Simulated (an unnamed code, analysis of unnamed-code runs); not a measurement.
# CsMnCl3 (R-3m): does an added electron stay on Mn?

Aim: the energy barrier that a trapped electron meets when it moves from one Mn atom to another one nearby in CsMnCl3 (R-3m). The model is a cell of 60 host atoms.

Program: the unnamed code. Level of theory: plane-wave PAW DFT, PBEsol+U; relaxation of all atoms of a supercell at fixed charge in a uniform background; PAW set soft_1. Results are calculated unless marked as measured.

**1. The starting structure**

The cell holds 60 atoms: 12 Cs, 12 Mn and 36 Cl. Its edges and angles: a = 14.495 Å, b = 14.495 Å, c = 10.047 Å, α = 68.9°, β = 68.9°, γ = 60.0°. It derives from CsMnCl3 (space group R-3m). Nearest the centre at fractional (0.779, 0.279, 0.327): Mn36 at 1.58 Å, Mn35 at 1.58 Å, Cl37 at 1.99 Å, Cl39 at 1.99 Å, Cl38 at 1.99 Å, Cl45 at 3.64 Å, Cl59 at 3.64 Å, Cl13 at 3.64 Å.

Hubbard terms: Mn d 4.5 eV. They were chosen, not fitted, to curb self-interaction in the shells named, the trial site's among them. The two sites are Mn35 and Mn36. The cell's shortest repeat is 10.0 Å. The host's moments were started ferromagnetic, high spin; both sites carry the same spin direction.

**2. The cell without the carrier**

The neutral cell is relaxed first, from small random displacements, so that bond lengths and moments with the carrier can be set beside those of a relaxed cell without it.

neutral.relax/input.yaml reads:

```yaml
crystal:
  lattice:
    - [-7.24756808, 12.55315614, -2.0e-08]
    - [-14.49513616, 0.0, 0.0]
    - [-3.62378404, 2.09219271, 9.13443175]
  atoms:
    - { symbol: Cs, position: [0.110207, 0.110207, 0.338758] }
    - { symbol: Cs, position: [0.389793, 0.389793, 0.661242] }
    - { symbol: Cs, position: [0.0, 0.0, 0.0] }
    - { symbol: Mn, position: [0.192237, 0.192237, 0.846576], spin: 5.0 }
    - { symbol: Mn, position: [0.307763, 0.307763, 0.153424], spin: 5.0 }
    - { symbol: Mn, position: [0.25, 0.25, 0.5], spin: 5.0 }
    - { symbol: Cl, position: [0.11998, 0.35791, 0.328397] }
    - { symbol: Cl, position: [0.35791, 0.35791, 0.328397] }
    - { symbol: Cl, position: [0.35791, 0.11998, 0.328397] }
    - { symbol: Cl, position: [0.14209, 0.38002, 0.671603] }
    - { symbol: Cl, position: [0.38002, 0.14209, 0.671603] }
    - { symbol: Cl, position: [0.14209, 0.14209, 0.671603] }
    - { symbol: Cl, position: [0.0, 0.25, 0.0] }
    - { symbol: Cl, position: [0.25, 0.0, 0.0] }
    - { symbol: Cl, position: [0.25, 0.25, 0.0] }
    - { symbol: Cs, position: [0.110207, 0.610207, 0.338758] }
    - { symbol: Cs, position: [0.389793, 0.889793, 0.661242] }
    - { symbol: Cs, position: [0.0, 0.5, 0.0] }
    - { symbol: Mn, position: [0.192237, 0.692237, 0.846576], spin: 5.0 }
    - { symbol: Mn, position: [0.307763, 0.807763, 0.153424], spin: 5.0 }
    - { symbol: Mn, position: [0.25, 0.75, 0.5], spin: 5.0 }
    - { symbol: Cl, position: [0.11998, 0.85791, 0.328397] }
    - { symbol: Cl, position: [0.35791, 0.85791, 0.328397] }
    - { symbol: Cl, position: [0.35791, 0.61998, 0.328397] }
    - { symbol: Cl, position: [0.14209, 0.88002, 0.671603] }
    - { symbol: Cl, position: [0.38002, 0.64209, 0.671603] }
    - { symbol: Cl, position: [0.14209, 0.64209, 0.671603] }
    - { symbol: Cl, position: [0.0, 0.75, 0.0] }
    - { symbol: Cl, position: [0.25, 0.5, 0.0] }
    - { symbol: Cl, position: [0.25, 0.75, 0.0] }
    - { symbol: Cs, position: [0.610207, 0.110207, 0.338758] }
    - { symbol: Cs, position: [0.889793, 0.389793, 0.661242] }
    - { symbol: Cs, position: [0.5, 0.0, 0.0] }
    - { symbol: Mn, position: [0.692237, 0.192237, 0.846576], spin: 5.0 }
    - { symbol: Mn, position: [0.807763, 0.307763, 0.153424], spin: 5.0 }
    - { symbol: Mn, position: [0.75, 0.25, 0.5], spin: 5.0 }
    - { symbol: Cl, position: [0.61998, 0.35791, 0.328397] }
    - { symbol: Cl, position: [0.85791, 0.35791, 0.328397] }
    - { symbol: Cl, position: [0.85791, 0.11998, 0.328397] }
    - { symbol: Cl, position: [0.64209, 0.38002, 0.671603] }
    - { symbol: Cl, position: [0.88002, 0.14209, 0.671603] }
    - { symbol: Cl, position: [0.64209, 0.14209, 0.671603] }
    - { symbol: Cl, position: [0.5, 0.25, 0.0] }
    - { symbol: Cl, position: [0.75, 0.0, 0.0] }
    - { symbol: Cl, position: [0.75, 0.25, 0.0] }
    - { symbol: Cs, position: [0.610207, 0.610207, 0.338758] }
    - { symbol: Cs, position: [0.889793, 0.889793, 0.661242] }
    - { symbol: Cs, position: [0.5, 0.5, 0.0] }
    - { symbol: Mn, position: [0.692237, 0.692237, 0.846576], spin: 5.0 }
    - { symbol: Mn, position: [0.807763, 0.807763, 0.153424], spin: 5.0 }
    - { symbol: Mn, position: [0.75, 0.75, 0.5], spin: 5.0 }
    - { symbol: Cl, position: [0.61998, 0.85791, 0.328397] }
    - { symbol: Cl, position: [0.85791, 0.85791, 0.328397] }
    - { symbol: Cl, position: [0.85791, 0.61998, 0.328397] }
    - { symbol: Cl, position: [0.64209, 0.88002, 0.671603] }
    - { symbol: Cl, position: [0.88002, 0.64209, 0.671603] }
    - { symbol: Cl, position: [0.64209, 0.64209, 0.671603] }
    - { symbol: Cl, position: [0.5, 0.75, 0.0] }
    - { symbol: Cl, position: [0.75, 0.5, 0.0] }
    - { symbol: Cl, position: [0.75, 0.75, 0.0] }
basis:
  ecutwfc: 420
  xc_grid: 2
hamiltonian:
  xc: pbesol
  hubbard:
    sites: [{ species: Mn, l: d, u_eff: 4.5 }]
    projectors: ortho-atomic
  pseudopotentials: { kind: paw, paw: { folder: soft_1 }, xc_functional: pbe }
kpoints:
  mp_grid: { grid: [1, 1, 1] }
magnetization:
  spin_polarized: true
  initial_magnetization: 60
  spin_locking: { lock_magnetization: hard }
scf:
  occupations: { method: fermi_dirac, width: 0.01 }
  max_iter: 120
  lower_state_search: "off"
output:
  forces: true
relax:
  f_tol: 0.02
  max_steps: 70
  random_displacement: { amplitude: 0.04, seed: 6849 }
checkpoint:
  write: "../neutral.relax.run"
  compress: false
  write_wavefunctions: true
  write_every: 100000
```

Command:

```sh
> dft run input.yaml --threads 8 --pin off --max-ram 17899MiB --backend cpu --events-out ev --progress --plain --runs-dir out
```

Numbers of over 12 decimals in the logs are rounded to 6 here.

What it wrote:

```text
[... repeated set-up lines and file paths are left out, and long positions are rounded to six places ...]
Engine: dft, x86_64-unknown-linux-gnu
Pseudopotentials: kind: paw
Pseudopotential: Cs, paw, valence charge 9, recommended cutoff 420 eV (normal), soft_1/Cs.paw
Pseudopotential: Mn, paw, valence charge 15, recommended cutoff 420 eV (normal), soft_1/Mn.paw
Pseudopotential: Cl, paw, valence charge 7, recommended cutoff 420 eV (normal), soft_1/Cl.paw
Functional definition: PBEsol
  exchange = pbesol_x
  correlation = pbesol_c
Crystal: 60 atoms, lattice volume = 1662.099 Å³
Basis set: ecut = 420 eV, 32493 PW (Γ), exchange–correlation on 200×200×144 points (8 copies of the dense FFT grid, shifted against one another)
Bands: 360, of which v1, the nominal top of the filled ones, is band 270 counted from 1 (269 counted from 0)
Symmetry: 1 space group operations
k-points: 1
Non-local potential: Cs, projectors of the file, l = 0: 3, l = 1: 2, l = 2: 2, l = 3: 2
Non-local potential: Mn, projectors of the file, l = 0: 3, l = 1: 2, l = 2: 3, l = 3: 1
Non-local potential: Cl, projectors of the file, l = 0: 2, l = 1: 2, l = 2: 1
PAW form: soft (Blöchl's): semilocal exchange-correlation on the pseudo side does not see the compensation charge
PAW frozen core: Cs, regenerated for the run's functional, and the local potential with it (the file was generated under x = pbe(κ = 0.804, μ = 0.219515), c = pbe(β = 0.066725))
PAW frozen core: Mn, regenerated for the run's functional, and the local potential with it (the file was generated under x = pbe(κ = 0.804, μ = 0.219515), c = pbe(β = 0.066725))
[...]
atom  38  Cl    -0.00063669     0.00163789     0.00472817
  atom  39  Cl     0.00510763     0.00289504     0.00065456
  [... 1 atom left out ...]
  atom  41  Cl     0.00197583     0.00055227     0.00194538
  atom  42  Cl     0.00379721    -0.00035579     0.00499775
  [... 2 atoms left out ...]
  atom  45  Cl    -0.00022376    -0.00148195    -0.00508448
  [... 13 atoms left out ...]
  atom  59  Cl    -0.00066605    -0.00681785    -0.00520159
  [... 1 atom left out ...]
  max |Σ_I F_I| component: 2.01e-5 eV/Å
--- Band table (eV) ---
  k-point 0 ↑: bands = ["-76.7061", "-76.7033", "-76.7010", "-76.7000", [... 352 left out ...] "11.5286", "11.5484", "11.6840", "11.7573"]
  k-point 0 ↓: bands = ["-71.7356", "-71.7328", "-71.7306", "-71.7299", [... 352 left out ...] "11.6696", "11.8882", "11.9362", "11.9993"]
Occupation matrices written to <dir>
--- Relaxed structure (4 steps of the walk, 4 accepted, 0 SCFs on fresh bases) ---
  F+E_penalty+E_count = -151723.83433105 eV   max|allowed force component| = 1.410e-2 eV/Å
  atoms:
    - { symbol: Cs, position: [0.110391, 0.109792, 0.338357] }
    - { symbol: Cs, position: [0.390061, 0.389634, 0.661103] }
    [... 10 atoms left out ...]
    - { symbol: Cl, position: [0.000164, 0.250163, -0.000405] }
    [... 21 atoms left out ...]
    - { symbol: Mn, position: [0.807848, 0.307662, 0.153229] }
    - { symbol: Mn, position: [0.750632, 0.249663, 0.499966] }
    - { symbol: Cl, position: [0.619914, 0.357602, 0.328320] }
    - { symbol: Cl, position: [0.858302, 0.357606, 0.328074] }
    - { symbol: Cl, position: [0.858168, 0.119548, 0.327960] }
    [... 1 atom left out ...]
    - { symbol: Cl, position: [0.880871, 0.142040, 0.671981] }
    - { symbol: Cl, position: [0.642819, 0.141914, 0.671553] }
    [... 2 atoms left out ...]
    - { symbol: Cl, position: [0.750075, 0.250042, 0.000168] }
    [... 13 atoms left out ...]
    - { symbol: Cl, position: [0.750272, 0.500131, 0.000793] }
    [... 1 atom left out ...]
[key lines of the parts left out:]
SCF converged after 3 iterations
Magnetization: 60.0000 μB (300.0000 up, 240.0000 down)
Free energy (F): -151723.834331 eV
Fermi energy:    5.689623 (↑ 5.689623, ↓ 5.345012) eV
```

Wall time 45 s (8 threads of Intel Xeon at 2.60GHz (Ice Lake), shared host); peak memory 3.6 GiB.

The largest displacement from an ideal site is 0.016 Å.

(Continued in part 2 of 2.)

[Logs are printed without paths, hosts, clocks, repeated set-up lines and the standing remarks that a program may print on its own settings, such as how far it seeks lower states.]

[Hosts, paths, dates, database ids (printed as entryN), source tags and the programs' standing remarks are cut or masked in the printed files.]
